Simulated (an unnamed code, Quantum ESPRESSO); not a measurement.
# 5 layers of MgO(001) between Pd(100) leads: ballistic transmission, part 2 of 4

How well does the junction conduct in the ballistic limit? It is: 5 layers of MgO(001) between Pd(100) leads.

Quantum ESPRESSO 7.5; plane-wave DFT, LDA, GBRV ultrasoft pseudopotentials; cross-check by the unnamed code with PAW datasets.

So far. Step 2 (Self-consistent run): The run needed 50 iterations to bring the estimated error under 1e-07 Ry; the largest force on any atom, held or free, is 1.27 eV/Å.

## Step 3: The open system

Level of this step: transmission by pwcond, lead and junction from one cell; plane-wave DFT, LDA, GBRV ultrasoft pseudopotentials (Quantum ESPRESSO).

prefixt takes both regions from one run: the lead from 0 to bdl, the scattering region from bdl to bds (units of alat). ikind = 1 puts the same lead on both sides. The program's T_tot counts both spins in a run without spin; the tables below give T per spin.

cond.in reads:

```
&inputcond
  outdir = './out'
  prefixt = 'scf'
  tran_file = 'cond.dat'
  bdl = 2.8284271247
  bds = 16.0516828704
  ikind = 1
  ewind = 4.0
  epsproj = 1e-05
  nz1 = 7
  energy0 = 0.4
  denergy = -0.4
/
21
  0.00000000 0.00000000 0.01000000
  0.00000000 0.10000000 0.04000000
  0.00000000 0.20000000 0.04000000
  0.00000000 0.30000000 0.04000000
  0.00000000 0.40000000 0.04000000
  0.00000000 0.50000000 0.02000000
  0.10000000 0.10000000 0.04000000
  0.10000000 0.20000000 0.08000000
  0.10000000 0.30000000 0.08000000
  0.10000000 0.40000000 0.08000000
  0.10000000 0.50000000 0.04000000
  0.20000000 0.20000000 0.04000000
  0.20000000 0.30000000 0.08000000
  0.20000000 0.40000000 0.08000000
  0.20000000 0.50000000 0.04000000
  0.30000000 0.30000000 0.04000000
  0.30000000 0.40000000 0.08000000
  0.30000000 0.50000000 0.04000000
  0.40000000 0.40000000 0.04000000
  0.40000000 0.50000000 0.04000000
  0.50000000 0.50000000 0.01000000
3
```

Launch:

```console
$ OMP_NUM_THREADS=1 mpirun -n 4 pwcond.x -in cond.in > cond.out
```

The log of the run:

```text
[banner, memory and clock lines left out]
Program PWCOND v.7.5 starts

          URL

     ./out/scf.save/

     IMPORTANT: XC functional enforced from input :
     Exchange-correlation= PZ
                           (   1   1   0   0   0   0   0)
     Any further DFT definition will be discarded
     Please, verify this is what you really want

     negative rho (up, down):  1.253E+00 0.000E+00
     Reading collected, re-writing distributed wavefunctions

===== INPUT FILE containing all the regions =====

     GEOMETRY:

     lattice parameter (alat)  =       5.2648  a.u.
     the volume                =    2342.3988 (a.u.)^3
     the cross section         =      27.7179 (a.u.)^2
     l of the unit cell        =      16.0517 (alat)
     number of atoms/cell      =           27
     number of atomic types    =            3

     crystal axes: (cart. coord. in units of alat)
               a(1) = (  1.0000  0.0000  0.0000 )
               a(2) = (  0.0000  1.0000  0.0000 )
               a(3) = (  0.0000  0.0000 16.0517 )

   Cartesian axes

     site n.     atom                  positions (alat units)
          1        Pd     tau(  1)=(  0.0000  0.0000 16.0517  )
          2        Pd     tau(  2)=(  0.5000  0.5000  0.7071  )
          3        Pd     tau(  3)=(  0.0000  0.0000  1.4142  )
          4        Pd     tau(  4)=(  0.5000  0.5000  2.1213  )
          5        Pd     tau(  5)=(  0.0000  0.0000  2.8284  )
          6        Pd     tau(  6)=(  0.5000  0.5000  3.5355  )
          7        Pd     tau(  7)=(  0.0000  0.0000  4.2426  )
          8        Pd     tau(  8)=(  0.5000  0.5000  4.9497  )
          9        O      tau(  9)=(  0.5000  0.5000  5.7394  )
         10        Mg     tau( 10)=(  0.0000  0.0000  5.7394  )
         11        O      tau( 11)=(  0.0000  0.0000  6.5291  )
         12        Mg     tau( 12)=(  0.5000  0.5000  6.5291  )
         13        O      tau( 13)=(  0.5000  0.5000  7.3187  )
         14        Mg     tau( 14)=(  0.0000  0.0000  7.3187  )
         15        O      tau( 15)=(  0.0000  0.0000  8.1084  )
         16        Mg     tau( 16)=(  0.5000  0.5000  8.1084  )
         17        O      tau( 17)=(  0.5000  0.5000  8.8981  )
         18        Mg     tau( 18)=(  0.0000  0.0000  8.8981  )
         19        Pd     tau( 19)=(  0.5000  0.5000  9.6877  )
         20        Pd     tau( 20)=(  0.0000  0.0000 10.3948  )
         21        Pd     tau( 21)=(  0.5000  0.5000 11.1019  )
         22        Pd     tau( 22)=(  0.0000  0.0000 11.8090  )
         23        Pd     tau( 23)=(  0.5000  0.5000 12.5161  )
         24        Pd     tau( 24)=(  0.0000  0.0000 13.2233  )
         25        Pd     tau( 25)=(  0.5000  0.5000 13.9304  )
         26        Pd     tau( 26)=(  0.0000  0.0000 14.6375  )
         27        Pd     tau( 27)=(  0.5000  0.5000 15.3446  )

     nr1s                      =           24
     nr2s                      =           24
     nr3s                      =          360
     nr1sx                     =           24
     nr2sx                     =           24
     nr3sx                     =          360
     nr1                       =           24
     nr2                       =           24
     nr3                       =          384
     nr1x                      =           24
     nr2x                      =           24
     nr3x                      =          384

 _______________________________
  Radii of nonlocal spheres:

     type       ibeta     ang. mom.          radius (alat units)
       Pd         1         0                    0.4540
       Pd         2         0                    0.4540
       Pd         3         1                    0.4540
       Pd         4         1                    0.4540
       Pd         5         2                    0.4540
       Pd         6         2                    0.4540
       O          1         0                    0.2380
       O          2         0                    0.2380
       O          3         1                    0.2380
       O          4         1                    0.2380
       O          5         2                    0.2380
       Mg         1         0                    0.2877
       Mg         2         0                    0.2877
       Mg         3         0                    0.2877
       Mg         4         1                    0.2877
       Mg         5         1                    0.2877
       Mg         6         2                    0.2877
       Mg         7         2                    0.2877
----- General information -----

--- T calc. with identical leads (ikind=1) ---

     nrx                       =           24
     nry                       =           24
     nz1                       =            7

     energy0               =         4.0E-01
     denergy               =        -4.0E-01
     nenergy               =          3
     ecut2d                =         4.0E+01
     ewind                 =         4.0E+00
     epsproj               =         1.0E-05

     number of k_|| points=   21
                       cryst. coord.
        k(    1) = (   0.0000000   0.0000000), wk =   0.0100000
        k(    2) = (   0.0000000   0.1000000), wk =   0.0400000
        k(    3) = (   0.0000000   0.2000000), wk =   0.0400000
        k(    4) = (   0.0000000   0.3000000), wk =   0.0400000
        k(    5) = (   0.0000000   0.4000000), wk =   0.0400000
        k(    6) = (   0.0000000   0.5000000), wk =   0.0200000
        k(    7) = (   0.1000000   0.1000000), wk =   0.0400000
        k(    8) = (   0.1000000   0.2000000), wk =   0.0800000
        k(    9) = (   0.1000000   0.3000000), wk =   0.0800000
        k(   10) = (   0.1000000   0.4000000), wk =   0.0800000
        k(   11) = (   0.1000000   0.5000000), wk =   0.0400000
        k(   12) = (   0.2000000   0.2000000), wk =   0.0400000
        k(   13) = (   0.2000000   0.3000000), wk =   0.0800000
        k(   14) = (   0.2000000   0.4000000), wk =   0.0800000
        k(   15) = (   0.2000000   0.5000000), wk =   0.0400000
        k(   16) = (   0.3000000   0.3000000), wk =   0.0400000
        k(   17) = (   0.3000000   0.4000000), wk =   0.0800000
        k(   18) = (   0.3000000   0.5000000), wk =   0.0400000
        k(   19) = (   0.4000000   0.4000000), wk =   0.0400000
        k(   20) = (   0.4000000   0.5000000), wk =   0.0400000
        k(   21) = (   0.5000000   0.5000000), wk =   0.0100000
----- Information about left/right lead -----

     nocros                   =           18
     noins                    =           54
     norb                     =           90
     norbf                    =          412
     nrz                      =           63

[...]
397        1       3        1        1   taunew( 397)=(  0.0000  0.0000 13.2233)
      398        1       3        1        2   taunew( 398)=(  0.0000  0.0000 13.2233)
      399        1       3        1        3   taunew( 399)=(  0.0000  0.0000 13.2233)
      400        1       4        1        1   taunew( 400)=(  0.0000  0.0000 13.2233)
      401        1       4        1        2   taunew( 401)=(  0.0000  0.0000 13.2233)
      402        1       4        1        3   taunew( 402)=(  0.0000  0.0000 13.2233)
      403        1       5        2        1   taunew( 403)=(  0.0000  0.0000 13.2233)
      404        1       5        2        2   taunew( 404)=(  0.0000  0.0000 13.2233)
      405        1       5        2        3   taunew( 405)=(  0.0000  0.0000 13.2233)
      406        1       5        2        4   taunew( 406)=(  0.0000  0.0000 13.2233)
      407        1       5        2        5   taunew( 407)=(  0.0000  0.0000 13.2233)
      408        1       6        2        1   taunew( 408)=(  0.0000  0.0000 13.2233)
      409        1       6        2        2   taunew( 409)=(  0.0000  0.0000 13.2233)
      410        1       6        2        3   taunew( 410)=(  0.0000  0.0000 13.2233)
      411        1       6        2        4   taunew( 411)=(  0.0000  0.0000 13.2233)
      412        1       6        2        5   taunew( 412)=(  0.0000  0.0000 13.2233)
 ngper, shell number =           89          15
 ngper, n2d =           89          66
---  E-Ef =    0.4000000  k =    0.0000000   0.0000000
---  ie =          1  ik =          1
 Nchannels of the left tip =            1
 Right moving states:
   k1(2pi/a)   k2(2pi/a)   E-Ef (eV)
   0.4514956  -0.0000035   0.4000000
 Left moving states:
   k1(2pi/a)   k2(2pi/a)   E-Ef (eV)
  -0.4514956  -0.0000035   0.4000000

 to transmit
 Band j to band i transmissions and reflections:
    j         i     |T_ij|^2    |R_ij|^2

    1 -->     1     0.00672     0.99328
   Total T_j, R_j =    0.00672  0.99328

E-Ef(ev), T(x2 spins) =    0.4000000   0.0134332
---  E-Ef =    0.0000000  k =    0.0000000   0.0000000
---  ie =          2  ik =          1
 Nchannels of the left tip =            3
 Right moving states:
   k1(2pi/a)   k2(2pi/a)   E-Ef (eV)
  -0.3389011  -0.0000031   0.0000000
  -0.3389011  -0.0000031   0.0000000
   0.3909588  -0.0000038   0.0000000
 Left moving states:
   k1(2pi/a)   k2(2pi/a)   E-Ef (eV)
   0.3389011  -0.0000031   0.0000000
   0.3389011  -0.0000031   0.0000000
  -0.3909588  -0.0000038   0.0000000

 to transmit
 Band j to band i transmissions and reflections:
    j         i     |T_ij|^2    |R_ij|^2

    1 -->     1     0.00000     0.99999
    1 -->     2     0.00000     0.00001
    1 -->     3     0.00000     0.00000
   Total T_j, R_j =    0.00000  1.00000

    2 -->     1     0.00000     0.00001
    2 -->     2     0.00000     0.99999
    2 -->     3     0.00000     0.00000
   Total T_j, R_j =    0.00000  1.00000

    3 -->     1     0.00000     0.00000
    3 -->     2     0.00000     0.00000
    3 -->     3     0.00408     0.99592
   Total T_j, R_j =    0.00408  0.99592

E-Ef(ev), T(x2 spins) =    0.0000000   0.0081643
---  E-Ef =   -0.4000000  k =    0.0000000   0.0000000
---  ie =          3  ik =          1
 Nchannels of the left tip =            4
 Right moving states:
   k1(2pi/a)   k2(2pi/a)   E-Ef (eV)
   0.2237922   0.0000000  -0.4000000
   0.3268348  -0.0000042  -0.4000000
   0.4566691  -0.0000031  -0.4000000
   0.4566691  -0.0000031  -0.4000000
 Left moving states:
   k1(2pi/a)   k2(2pi/a)   E-Ef (eV)
  -0.2237922   0.0000000  -0.4000000
  -0.3268348  -0.0000042  -0.4000000
  -0.4566691  -0.0000031  -0.4000000
  -0.4566691  -0.0000031  -0.4000000

 to transmit
 Band j to band i transmissions and reflections:
    j         i     |T_ij|^2    |R_ij|^2

    1 -->     1     0.00000     1.00000
    1 -->     2     0.00000     0.00000
    1 -->     3     0.00000     0.00000
    1 -->     4     0.00000     0.00000
   Total T_j, R_j =    0.00000  1.00000

    2 -->     1     0.00000     0.00000
    2 -->     2     0.00286     0.99714
    2 -->     3     0.00000     0.00000
    2 -->     4     0.00000     0.00000
   Total T_j, R_j =    0.00286  0.99714

    3 -->     1     0.00000     0.00000
    3 -->     2     0.00000     0.00000
    3 -->     3     0.00000     0.99967
    3 -->     4     0.00000     0.00033
   Total T_j, R_j =    0.00000  1.00000

    4 -->     1     0.00000     0.00000
    4 -->     2     0.00000     0.00000
    4 -->     3     0.00000     0.00033
    4 -->     4     0.00000     0.99967
   Total T_j, R_j =    0.00000  1.00000

E-Ef(ev), T(x2 spins) =   -0.4000000   0.0057119
 ngper, shell number =           91          47
 ngper, n2d =           91          65
[... further energies and points left out ...]
---  E-Ef =    0.4000000  k =    0.5000000   0.5000000
---  ie =          1  ik =         21
 Nchannels of the left tip =            0
 Right moving states:
   k1(2pi/a)   k2(2pi/a)   E-Ef (eV)
 Left moving states:
   k1(2pi/a)   k2(2pi/a)   E-Ef (eV)

 to transmit
          E-Ef(ev), T =    0.4000000   0.0000000
---  E-Ef =    0.0000000  k =    0.5000000   0.5000000
---  ie =          2  ik =         21
 Nchannels of the left tip =            3
 Right moving states:
   k1(2pi/a)   k2(2pi/a)   E-Ef (eV)
  -0.0616638   0.0000000   0.0000000
  -0.1719090  -0.0000041   0.0000000
  -0.1719090  -0.0000041   0.0000000
 Left moving states:
   k1(2pi/a)   k2(2pi/a)   E-Ef (eV)
   0.0616638   0.0000000   0.0000000
   0.1719090  -0.0000041   0.0000000
   0.1719090  -0.0000041   0.0000000

 to transmit
 Band j to band i transmissions and reflections:
    j         i     |T_ij|^2    |R_ij|^2

    1 -->     1     0.00000     1.00000
    1 -->     2     0.00000     0.00000
    1 -->     3     0.00000     0.00000
   Total T_j, R_j =    0.00000  1.00000

    2 -->     1     0.00000     0.00000
    2 -->     2     0.00000     0.99936
    2 -->     3     0.00000     0.00064
   Total T_j, R_j =    0.00000  1.00000

    3 -->     1     0.00000     0.00000
    3 -->     2     0.00000     0.00064
    3 -->     3     0.00000     0.99936
   Total T_j, R_j =    0.00000  1.00000

E-Ef(ev), T(x2 spins) =    0.0000000   0.0000119
---  E-Ef =   -0.4000000  k =    0.5000000   0.5000000
---  ie =          3  ik =         21
 Nchannels of the left tip =            4
 Right moving states:
   k1(2pi/a)   k2(2pi/a)   E-Ef (eV)
  -0.2829139  -0.0000041  -0.4000000
  -0.2829139  -0.0000041  -0.4000000
  -0.4260117  -0.0000092  -0.4000000
  -0.4381812   0.0000000  -0.4000000
 Left moving states:
   k1(2pi/a)   k2(2pi/a)   E-Ef (eV)
   0.2829139  -0.0000041  -0.4000000
   0.2829139  -0.0000041  -0.4000000
   0.4260117  -0.0000092  -0.4000000
   0.4381812   0.0000000  -0.4000000

 to transmit
 Band j to band i transmissions and reflections:
    j         i     |T_ij|^2    |R_ij|^2

    1 -->     1     0.00000     0.00038
    1 -->     2     0.00000     0.99961
    1 -->     3     0.00000     0.00000
    1 -->     4     0.00000     0.00000
   Total T_j, R_j =    0.00000  1.00000

    2 -->     1     0.00000     0.99961
    2 -->     2     0.00000     0.00038
    2 -->     3     0.00000     0.00000
    2 -->     4     0.00000     0.00000
   Total T_j, R_j =    0.00000  1.00000

    3 -->     1     0.00000     0.00000
    3 -->     2     0.00000     0.00000
    3 -->     3     0.00000     1.00000
    3 -->     4     0.00000     0.00000
   Total T_j, R_j =    0.00000  1.00000

    4 -->     1     0.00000     0.00000
    4 -->     2     0.00000     0.00000
    4 -->     3     0.00000     0.00000
    4 -->     4     0.00000     1.00000
   Total T_j, R_j =    0.00000  1.00000

E-Ef(ev), T(x2 spins) =   -0.4000000   0.0000183
   T_tot     0.40000      0.34685E-03
   T_tot     0.00000      0.19409E-03
   T_tot    -0.40000      0.11337E-03

Note: The following floating-point exceptions are signalling: IEEE_UNDERFLOW_FLAG
Note: The following floating-point exceptions are signalling: IEEE_UNDERFLOW_FLAG
Note: The following floating-point exceptions are signalling: IEEE_UNDERFLOW_FLAG
Note: The following floating-point exceptions are signalling: IEEE_UNDERFLOW_FLAG
```

The run finished, but its numbers are not taken as the system's. The fault: channel counts that differ from the second code's on over 12 % of the mesh's weight.

(Continued in part 3 of 4.)

[Logs are printed without paths, hosts, clocks, repeated set-up lines and the standing remarks that a program may print on its own settings, such as how far it seeks lower states.]

[Hosts, paths, dates, database ids (printed as entryN), source tags and the programs' standing remarks are cut or masked in the printed files.]

[Maps of the electrostatic potential energy from the unnamed code leave out the sawtooth potential of an applied field or a dipole correction, so their vacuum need not be flat; planar profiles and work functions include it.]
